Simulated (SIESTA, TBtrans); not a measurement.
# 17 atomic layers of InP(001), P-terminated, between Ag(100) leads (relaxed at zero bias, lead layers held): electron transport

A study of how the conductance of 17 atomic layers of InP(001), P-terminated, between Ag(100) leads (relaxed at zero bias, lead layers held) changes with the level of theory. The current runs along the third cell vector; the first and last atoms are layers of the leads.

Program: SIESTA 5.4.2 and TBtrans 5.4.2. Level of theory: PBE, numerical atomic orbitals (DZP), PseudoDojo norm-conserving files converted to PSML; other levels are named step by step, in the first sound run; inputs show where later runs differ. Results are calculated unless marked as measured.

Most raw output is cut from this account.

## Step 1: The structure

The cell holds 43 atoms: 26 Ag, 9 P and 8 In. Cell: a = 4.150 Å, b = 4.150 Å, c = 52.201 Å, α = 90.0°, β = 90.0°, γ = 90.0°. Regions: left electrode layer, 8 atoms (8 Ag); scattering region, 27 atoms (10 Ag, 9 P and 8 In); right electrode layer, 8 atoms (8 Ag). The structure's axis is c.

## Step 2: Relaxing the channel

The cell was put together by a script, and a conductance hangs on how the channel binds, so the channel relaxes first, in a cell of fixed length. The input lists the atoms that are held; the electrode layers are among them, since they must match the electrode run.

Input file RELAX.fdf:

```
SystemLabel RELAX
NumberOfAtoms 43
NumberOfSpecies 3
%block ChemicalSpeciesLabel
  1 47 Ag
  2 15 P
  3 49 In
%endblock ChemicalSpeciesLabel
LatticeConstant 1.0 Ang
%block LatticeVectors
  4.150000 0.000000 0.000000
  0.000000 4.150000 0.000000
  0.000000 0.000000 52.200938
%endblock LatticeVectors
AtomicCoordinatesFormat Ang
%block AtomicCoordinatesAndAtomicSpecies
  0.000000 0.000000 1.037500 1
  2.075000 2.075000 1.037500 1
  2.075000 0.000000 3.112500 1
  0.000000 2.075000 3.112500 1
  0.000000 0.000000 5.187500 1
  2.075000 2.075000 5.187500 1
  2.075000 0.000000 7.262500 1
  0.000000 2.075000 7.262500 1
  0.000000 0.000000 9.337500 1
  2.075000 2.075000 9.337500 1
  2.075000 0.000000 11.412500 1
  0.000000 2.075000 11.412500 1
  0.000000 0.000000 12.979145 2
  2.075000 0.000000 14.489623 3
  2.075000 2.075000 16.000101 2
  0.000000 2.075000 17.510579 3
  0.000000 0.000000 19.021057 2
  2.075000 0.000000 20.531535 3
  2.075000 2.075000 22.042013 2
  0.000000 2.075000 23.552491 3
  0.000000 0.000000 25.062969 2
  2.075000 0.000000 26.573447 3
  2.075000 2.075000 28.083925 2
  0.000000 2.075000 29.594403 3
  0.000000 0.000000 31.104882 2
  2.075000 0.000000 32.615360 3
  2.075000 2.075000 34.125838 2
  0.000000 2.075000 35.636316 3
  0.000000 0.000000 37.146794 2
  2.075000 0.000000 38.713438 1
  0.000000 2.075000 38.713438 1
  0.000000 0.000000 40.788438 1
  2.075000 2.075000 40.788438 1
  2.075000 0.000000 42.863438 1
  0.000000 2.075000 42.863438 1
  0.000000 0.000000 44.938438 1
  2.075000 2.075000 44.938438 1
  2.075000 0.000000 47.013438 1
  0.000000 2.075000 47.013438 1
  0.000000 0.000000 49.088438 1
  2.075000 2.075000 49.088438 1
  2.075000 0.000000 51.163438 1
  0.000000 2.075000 51.163438 1
%endblock AtomicCoordinatesAndAtomicSpecies
XC.Functional GGA
XC.Authors PBE
PAO.BasisSize DZP
PAO.EnergyShift 0.01 Ry
PAO.SplitNorm 0.15
Mesh.Cutoff 200 Ry
ElectronicTemperature 1200 K
Spin non-polarized
MaxSCFIterations 100
SCF.MustConverge false
SCF.DM.Tolerance 0.001
SCF.H.Tolerance 0.01 eV
SCF.Mixer.Method Pulay
SCF.Mixer.Weight 0.1
SCF.Mixer.History 8
WriteMullikenPop 1
%block kgrid.MonkhorstPack
  3 0 0 0.0
  0 3 0 0.0
  0 0 1 0.0
%endblock kgrid.MonkhorstPack
MD.TypeOfRun Broyden
MD.Steps 14
MD.MaxForceTol 0.1 eV/Ang
MD.MaxDispl 0.15 Ang
Geometry.Must.Converge false
WriteForces true
WriteMDXmol true
%block Geometry.Constraints
  atom [1 -- 8]
  atom [36 -- 43]
%endblock Geometry.Constraints
```

The run is started by

```console
$ OMP_NUM_THREADS=1 mpirun -n 4 siesta RELAX.fdf > relax.out
```

Run time: 5 min. Hardware: 4 MPI ranks of Arm Neoverse V2, shared host; peak memory 1.2 GiB.

The steps of the relaxation:

```
step  energy less that of the first step (eV)
   1                                   0.0000
   2                                  -0.0309
   3                                  -0.1067
   4                                  -0.1688
```

The atoms that moved most (Å):

```
atom     dx     dy      dz  length
Ag11  0.000  0.000  -0.136   0.136
Ag31  0.000  0.000   0.136   0.136
Ag30  0.000  0.000  -0.113   0.113
Ag12  0.000  0.000   0.113   0.113
In28  0.000  0.000  -0.045   0.045
In14  0.000  0.000   0.045   0.045
Ag33  0.000  0.000   0.044   0.044
Ag10  0.000  0.000  -0.042   0.042
```

This step gave:

- free energy: -125799.4358 eV
- Fermi energy: -2.895 eV
- orbitals: 755
- largest force component on a free atom: 0.07061 eV/Å
- geometry steps: 5

The path lists 4 of the run's 5 geometries; the energy of the last one is missing from the table. From the first geometry to the last the energy changes by -0.177 eV.

## Step 3: Bulk run of the lead

This step: PBE, numerical atomic orbitals (DZP), PseudoDojo norm-conserving files converted to PSML; periodic bulk run (SIESTA 5.4.2).

System of this step: principal layer of the lead. The cell holds 8 atoms: 8 Ag. Its edges and angles: a = 4.150 Å, b = 4.150 Å, c = 8.300 Å, α = 90.0°, β = 90.0°, γ = 90.0°. The structure's axis is c.

The half-infinite leads enter through self-energies, which come from the Hamiltonian of one bulk principal layer. This run also gives the lead's Fermi level, to which the junction is matched.

Input file ELEC.fdf:

```
SystemLabel ELEC
NumberOfAtoms 8
NumberOfSpecies 3
%block ChemicalSpeciesLabel
  1 47 Ag
  2 15 P
  3 49 In
%endblock ChemicalSpeciesLabel
LatticeConstant 1.0 Ang
%block LatticeVectors
  4.150000 0.000000 0.000000
  0.000000 4.150000 0.000000
  0.000000 0.000000 8.300000
%endblock LatticeVectors
AtomicCoordinatesFormat Ang
%block AtomicCoordinatesAndAtomicSpecies
  0.000000 0.000000 1.037500 1
  2.075000 2.075000 1.037500 1
  2.075000 0.000000 3.112500 1
  0.000000 2.075000 3.112500 1
  0.000000 0.000000 5.187500 1
  2.075000 2.075000 5.187500 1
  2.075000 0.000000 7.262500 1
  0.000000 2.075000 7.262500 1
%endblock AtomicCoordinatesAndAtomicSpecies
XC.Functional GGA
XC.Authors PBE
PAO.BasisSize DZP
PAO.EnergyShift 0.01 Ry
PAO.SplitNorm 0.15
Mesh.Cutoff 300 Ry
ElectronicTemperature 300 K
Spin non-polarized
MaxSCFIterations 200
SCF.MustConverge true
SCF.DM.Tolerance 0.0001
SCF.H.Tolerance 0.001 eV
SCF.Mixer.Method Pulay
SCF.Mixer.Weight 0.05
SCF.Mixer.History 10
WriteMullikenPop 1
%block kgrid.MonkhorstPack
  6 0 0 0.0
  0 6 0 0.0
  0 0 12 0.0
%endblock kgrid.MonkhorstPack
Diag.ParallelOverK true
TS.HS.Save true
TS.DE.Save true
```

The run is started by

```console
$ OMP_NUM_THREADS=1 mpirun -n 4 siesta ELEC.fdf > periodic.lead.out
```

Elapsed: 22 s, on 4 MPI ranks; peak memory 0.83 GiB.

Numbers from this step:

- free energy: -33737.1020 eV
- Fermi energy: -2.106 eV
- orbitals: 152
- largest coupling past the next principal layer: 0 eV

SIESTA lists orbital radii in bohr. The longest on the lead's atoms, 6.90 bohr, is 3.65 Å, so two such orbitals overlap up to 7.30 Å; the nearest atoms of layers two apart are 10.58 Å apart. The projectors of the pseudopotentials let the Hamiltonian reach a little farther than the overlap.

A principal layer may touch only the next one. The stored Hamiltonian has no element past the next layer.

## Step 4: The junction at zero bias, case PBE, DZP, periodic

This step: PBE, numerical atomic orbitals (DZP), PseudoDojo norm-conserving files converted to PSML; periodic run of the junction (SIESTA 5.4.2).

System of this step: 17 atomic layers of InP(001), P-terminated, between Ag(100) leads as built, then relaxed. The cell holds 43 atoms: 26 Ag, 9 P and 8 In. Cell: a = 4.150 Å, b = 4.150 Å, c = 52.201 Å, α = 90.0°, β = 90.0°, γ = 90.0°. Regions: left electrode layer, 8 atoms (8 Ag); scattering region, 27 atoms (10 Ag, 9 P and 8 In); right electrode layer, 8 atoms (8 Ag). The structure's axis is c.

The junction runs as a periodic cell, and its Hamiltonian is saved for the transmission.

Input file DEV.fdf:

```
SystemLabel DEV
NumberOfAtoms 43
NumberOfSpecies 3
%block ChemicalSpeciesLabel
  1 47 Ag
  2 15 P
  3 49 In
%endblock ChemicalSpeciesLabel
LatticeConstant 1.0 Ang
%block LatticeVectors
  4.150000 0.000000 0.000000
  0.000000 4.150000 0.000000
  0.000000 0.000000 52.200938
%endblock LatticeVectors
AtomicCoordinatesFormat Ang
%block AtomicCoordinatesAndAtomicSpecies
  0.000000 0.000000 1.037500 1
  2.075000 2.075000 1.037500 1
  2.075000 0.000000 3.112500 1
  0.000000 2.075000 3.112500 1
  0.000000 0.000000 5.187500 1
  2.075000 2.075000 5.187500 1
  2.075000 0.000000 7.262500 1
  0.000000 2.075000 7.262500 1
  -0.000000 -0.000000 9.304532 1
  2.075000 2.075000 9.295205 1
  2.075000 -0.000000 11.276858 1
  -0.000000 2.075000 11.525541 1
  0.000000 0.000000 12.972891 2
  2.075000 -0.000000 14.534527 3
  2.075000 2.075000 16.023525 2
  -0.000000 2.075000 17.520694 3
  0.000000 0.000000 19.020935 2
  2.075000 0.000000 20.533911 3
  2.075000 2.075000 22.042323 2
  -0.000000 2.075000 23.553472 3
  0.000000 0.000000 25.063147 2
  2.075000 0.000000 26.572736 3
  2.075000 2.075000 28.083825 2
  -0.000000 2.075000 29.592119 3
  0.000000 0.000000 31.105155 2
  2.075000 -0.000000 32.605417 3
  2.075000 2.075000 34.102511 2
  -0.000000 2.075000 35.590891 3
  0.000000 0.000000 37.152140 2
  2.075000 -0.000000 38.600061 1
  0.000000 2.075000 38.849031 1
  0.000000 0.000000 40.824321 1
  2.075000 2.075000 40.832448 1
  2.075000 0.000000 42.878259 1
  0.000000 2.075000 42.880776 1
  0.000000 0.000000 44.938438 1
  2.075000 2.075000 44.938438 1
  2.075000 0.000000 47.013438 1
  0.000000 2.075000 47.013438 1
  0.000000 0.000000 49.088438 1
  2.075000 2.075000 49.088438 1
  2.075000 0.000000 51.163438 1
  0.000000 2.075000 51.163438 1
%endblock AtomicCoordinatesAndAtomicSpecies
XC.Functional GGA
XC.Authors PBE
PAO.BasisSize DZP
PAO.EnergyShift 0.01 Ry
PAO.SplitNorm 0.15
Mesh.Cutoff 300 Ry
ElectronicTemperature 300 K
Spin non-polarized
MaxSCFIterations 200
SCF.MustConverge true
SCF.DM.Tolerance 0.0001
SCF.H.Tolerance 0.001 eV
SCF.Mixer.Method Pulay
SCF.Mixer.Weight 0.05
SCF.Mixer.History 10
WriteMullikenPop 1
%block kgrid.MonkhorstPack
  6 0 0 0.0
  0 6 0 0.0
  0 0 2 0.0
%endblock kgrid.MonkhorstPack
%block TS.Elecs
  Left
  Right
%endblock TS.Elecs
%block TS.Elec.Left
  HS ELEC.TSHS
  DM-init bulk
  chemical-potential Left
  semi-inf-direction -A3
  electrode-position 1
  bulk true
  Eta 0.0001 eV
  Out-of-core true
  tbt.Out-of-core false
%endblock TS.Elec.Left
%block TS.Elec.Right
  HS ELEC.TSHS
  DM-init bulk
  chemical-potential Right
  semi-inf-direction +A3
  electrode-position end -1
  bulk true
  Eta 0.0001 eV
  Out-of-core true
  tbt.Out-of-core false
%endblock TS.Elec.Right
%block TS.ChemPots
  Left
  Right
%endblock TS.ChemPots
%block TS.ChemPot.Left
  mu V/2
  contour.eq
    begin
      C-Left
      T-Left
    end
%endblock TS.ChemPot.Left
%block TS.Contour.C-Left
  part circle
  from -110.0 eV + V/2 to -10 kT + V/2
  points 40
  method g-legendre
%endblock TS.Contour.C-Left
%block TS.Contour.T-Left
  part tail
  from prev to inf
  points 10
  method g-fermi
%endblock TS.Contour.T-Left
%block TS.ChemPot.Right
  mu -V/2
  contour.eq
    begin
      C-Right
      T-Right
    end
%endblock TS.ChemPot.Right
%block TS.Contour.C-Right
  part circle
  from -110.0 eV - V/2 to -10 kT - V/2
  points 40
  method g-legendre
%endblock TS.Contour.C-Right
%block TS.Contour.T-Right
  part tail
  from prev to inf
  points 10
  method g-fermi
%endblock TS.Contour.T-Right
TS.Elecs.Neglect.Principal true
TS.Contours.Eq.Pole 2.5 eV
%block TS.Contours.nEq
  neq
%endblock TS.Contours.nEq
%block TS.Contour.nEq.neq
  part line
  from -|V|/2 - 5 kT to |V|/2 + 5 kT
  delta 0.02 eV
  method mid-rule
%endblock TS.Contour.nEq.neq
Diag.ParallelOverK true
SaveElectrostaticPotential true
DM.UseSaveDM true
SolutionMethod diagon
TS.HS.Save true
```

The run is started by

```console
$ OMP_NUM_THREADS=1 mpirun -n 4 siesta DEV.fdf > periodic.scf0.out
```

Elapsed: 11 min, on 4 MPI ranks; peak memory 1.8 GiB.

Numbers from this step:

```yaml
free_energy: -125801.6700 eV
fermi_energy: -2.963 eV
orbitals: 755
lead_step: -1.69e-4 eV
```

This run is periodic; the leads' self-energies come in only at the next step. Counted from each run's Fermi level, the end layer's on-site energies lie 1.7e-4 eV from those of the bulk electrode, a small step on average.

## Step 5: Transmission at zero bias, case PBE, DZP, periodic

This step: PBE, numerical atomic orbitals (DZP), PseudoDojo norm-conserving files converted to PSML; Hamiltonian of the periodic cell between leads' self-energies (TBtrans 5.4.2).

T(E) comes from the Green function of the saved Hamiltonian with both leads attached, energy by energy.

Input file TBT.fdf:

```
TS.Voltage 0 eV
TBT.HS DEV.TSHS
%block TBT.k
  12 0 0 0.0
  0 12 0 0.0
  0 0 1 0.0
%endblock TBT.k
%block TBT.Contour.line
  from -1.02 eV to 1.02 eV
  delta 0.04 eV
  method mid-rule
%endblock TBT.Contour.line
TBT.T.Bulk true
TBT.DOS.Gf true
TBT.T.Eig 0
TBT.Elecs.Eta 0.0001 eV
%include DEV.fdf
```

The run is started by

```console
$ OMP_NUM_THREADS=1 mpirun -n 4 tbtrans TBT.fdf > periodic.tbt0.out
```

Elapsed: 5.7 min, on 4 MPI ranks; peak memory 0.25 GiB.

Numbers from this step:

| Property | Result |
| --- | --- |
| transmission at the Fermi level | 0.002159 |
| open channels of the lead | 1.840 |
| conductance | 0.002205 G₀ |
| conductance per area | 9.92e11 S/m² |

One spin. Table of transmission by energy, zero at the Fermi level:

```
energy (eV)  transmission
     -1.000        0.0882
     -0.920        0.0549
     -0.800        0.0295
     -0.720        0.0126
     -0.600       0.00802
     -0.520       0.00685
     -0.440       0.00717
     -0.360        0.0136
     -0.320       0.00553
     -0.240       0.00384
     -0.160       0.00294
     -0.040       0.00230
      0.000       0.00216
      0.040       0.00205
      0.160       0.00194
      0.240       0.00204
      0.320       0.00225
      0.440       0.00297
      0.520       0.00389
      0.600       0.00542
      0.720       0.00941
      0.800        0.0137
      0.920        0.0350
      1.000        0.0491
```

At the mean Fermi level; k in fractions of b1, b2. Transmission by k, the first 40 of 74 rows:

```
      k1       k2    weight         t
 -0.4167        0   0.01389  0.001927
 -0.3333        0   0.01389  0.001309
   -0.25        0   0.01389  0.001376
 -0.1667        0   0.01389   1.09e-4
-0.08333        0   0.01389   9.64e-5
       0        0  0.006944    0.2728
     0.5        0  0.006944  0.001857
 -0.4167  0.08333   0.01389   1.46e-4
 -0.3333  0.08333   0.01389   9.94e-5
   -0.25  0.08333   0.01389   3.45e-4
 -0.1667  0.08333   0.01389   1.32e-4
-0.08333  0.08333   0.01389  0.002115
       0  0.08333   0.01389   1.03e-4
 0.08333  0.08333   0.01389  0.002115
  0.1667  0.08333   0.01389   1.32e-4
    0.25  0.08333   0.01389   3.45e-4
  0.3333  0.08333   0.01389   9.94e-5
  0.4167  0.08333   0.01389   1.46e-4
     0.5  0.08333   0.01389   1.34e-4
 -0.4167   0.1667   0.01389   4.38e-7
 -0.3333   0.1667   0.01389   2.20e-6
   -0.25   0.1667   0.01389   5.50e-6
 -0.1667   0.1667   0.01389   3.31e-5
-0.08333   0.1667   0.01389   1.31e-4
       0   0.1667   0.01389   1.11e-4
 0.08333   0.1667   0.01389   1.31e-4
  0.1667   0.1667   0.01389   3.31e-5
    0.25   0.1667   0.01389   5.50e-6
  0.3333   0.1667   0.01389   2.20e-6
  0.4167   0.1667   0.01389   4.38e-7
     0.5   0.1667   0.01389   5.90e-8
 -0.4167     0.25   0.01389   2.13e-7
 -0.3333     0.25   0.01389   2.38e-7
   -0.25     0.25   0.01389   4.87e-7
 -0.1667     0.25   0.01389   5.48e-6
-0.08333     0.25   0.01389   3.36e-4
       0     0.25   0.01389  0.001348
 0.08333     0.25   0.01389   3.36e-4
  0.1667     0.25   0.01389   5.48e-6
    0.25     0.25   0.01389   4.87e-7
```

Mulliken DOS an atom, one spin over height of the atomic layer and energy from the Fermi level.

log10 of the mean of each cell in states/eV. Values, 12 rows by 16 columns:
```
-0.9 -1.0 -1.1 -1.4 -1.6 -1.7 -1.7 -1.8 -1.7 -1.7 -1.6 -1.4 -1.1 -1.1 -1.0 -0.9
-0.9 -1.1 -1.2 -1.5 -1.7 -2.0 -2.1 -2.2 -2.1 -2.0 -1.8 -1.5 -1.2 -1.1 -1.0 -0.9
-0.9 -1.1 -1.2 -1.5 -1.9 -2.2 -2.4 -2.5 -2.4 -2.2 -2.0 -1.6 -1.3 -1.1 -1.0 -0.9
-0.9 -1.0 -1.2 -1.5 -1.9 -2.3 -2.5 -2.6 -2.6 -2.4 -2.0 -1.6 -1.3 -1.1 -0.9 -0.9
-0.9 -0.9 -1.1 -1.6 -1.9 -2.3 -2.6 -2.7 -2.7 -2.4 -2.0 -1.7 -1.3 -0.9 -0.9 -0.9
-0.9 -0.8 -1.1 -1.5 -2.0 -2.4 -2.6 -2.7 -2.7 -2.5 -2.0 -1.6 -1.3 -0.8 -0.9 -0.9
-0.9 -0.6 -0.9 -1.3 -1.8 -2.3 -2.5 -2.6 -2.6 -2.3 -1.9 -1.5 -1.1 -0.6 -0.8 -0.9
-0.9 -0.8 -1.1 -1.4 -1.8 -2.2 -2.3 -2.4 -2.4 -2.2 -1.8 -1.5 -1.3 -0.8 -0.9 -0.9
-0.9 -0.6 -1.0 -1.3 -1.7 -2.1 -2.1 -2.2 -2.3 -2.1 -1.7 -1.5 -1.2 -0.6 -0.8 -0.8
-0.9 -0.7 -1.0 -1.3 -1.6 -2.0 -2.1 -2.1 -2.2 -2.0 -1.6 -1.4 -1.2 -0.7 -0.9 -1.0
-1.0 -0.8 -1.1 -1.2 -1.4 -1.6 -1.6 -1.5 -1.7 -1.6 -1.4 -1.3 -1.2 -0.8 -0.9 -1.0
-0.9 -0.6 -0.7 -0.7 -0.3 -0.2  0.0  0.2  0.0  0.0 -0.2 -0.6 -0.8 -0.5 -0.9 -1.0
```
Columns: height of the atomic layer (Å) from 9.30 to 42.9 (not evenly spaced); rows upwards: energy from the Fermi level (eV) from -1 to 1.

One spin. The open channels of the lead by energy, zero at the Fermi level:

```
energy (eV)  open channels of the lead
     -1.000                       1.53
     -0.960                       1.56
     -0.880                       1.56
     -0.840                       1.62
     -0.800                       1.67
     -0.720                       1.67
     -0.680                       1.67
     -0.640                       1.67
     -0.560                       1.70
     -0.520                       1.70
     -0.440                       1.76
     -0.400                       1.76
     -0.360                       1.81
     -0.280                       1.78
     -0.240                       1.78
     -0.200                       1.84
     -0.120                       1.84
     -0.080                       1.84
     -0.040                       1.84
      0.000                       1.84
      0.040                       1.84
      0.080                       1.84
      0.120                       1.78
      0.200                       1.81
      0.240                       1.87
      0.280                       1.92
      0.360                       1.98
      0.400                       1.98
      0.440                       1.87
      0.520                       1.92
      0.560                       1.92
      0.640                       1.92
      0.680                       1.92
      0.720                       1.92
      0.800                       1.98
      0.840                       1.98
      0.880                       1.98
      0.960                       1.92
      1.000                       1.92
```

One spin; device region. Table of density of states, device by energy, zero at the Fermi level; read off at these points:

energy (eV), density of states, device (states/eV) and a bar:
```
   -1.000        3.1 #
   -0.960       40.6 ##############################
   -0.880        2.4 #
   -0.840        2.3 #
   -0.800        2.1 
   -0.720        2.1 
   -0.680        2.0 
   -0.640        2.1 #
   -0.560        1.9 
   -0.520        2.2 #
   -0.440        2.2 #
   -0.400        2.7 #
   -0.360        2.8 #
   -0.280        1.8 
   -0.240        2.1 
   -0.200        1.7 
   -0.120        1.7 
   -0.080        5.0 ###
   -0.040        1.6 
    0.000        1.6 
    0.040        1.7 
    0.080        2.1 
    0.120        1.6 
    0.200        2.1 
    0.240        1.6 
    0.280        1.7 
    0.360        1.8 
    0.400        1.9 
    0.440        1.5 
    0.520        1.6 
    0.560        1.6 
    0.640        1.6 
    0.680        1.6 
    0.720        1.6 
    0.800        1.7 
    0.840        1.7 
    0.880        1.7 
    0.960        1.8 
    1.000        1.9
```

The conductance is 0.00221 G0. A single transverse k-point gives 88 % of T at the Fermi level, so the value hangs on the mesh. By hand: With G0 = 2e²/h = 77.48 µS, G = 0.00221 × 77.48 µS = 0.171 µS, a resistance of 5.85 MΩ a cell. Per area that is a resistance of 1.01 Ω µm². The largest transmission lies at normal incidence, 0.27.

(Part 1 of 2 ends here.)

[Logs are printed without paths, hosts, clocks, repeated set-up lines and the standing remarks that a program may print on its own settings, such as how far it seeks lower states.]

[Hosts, paths, dates, database ids (printed as entryN), source tags and the programs' standing remarks are cut or masked in the printed files.]
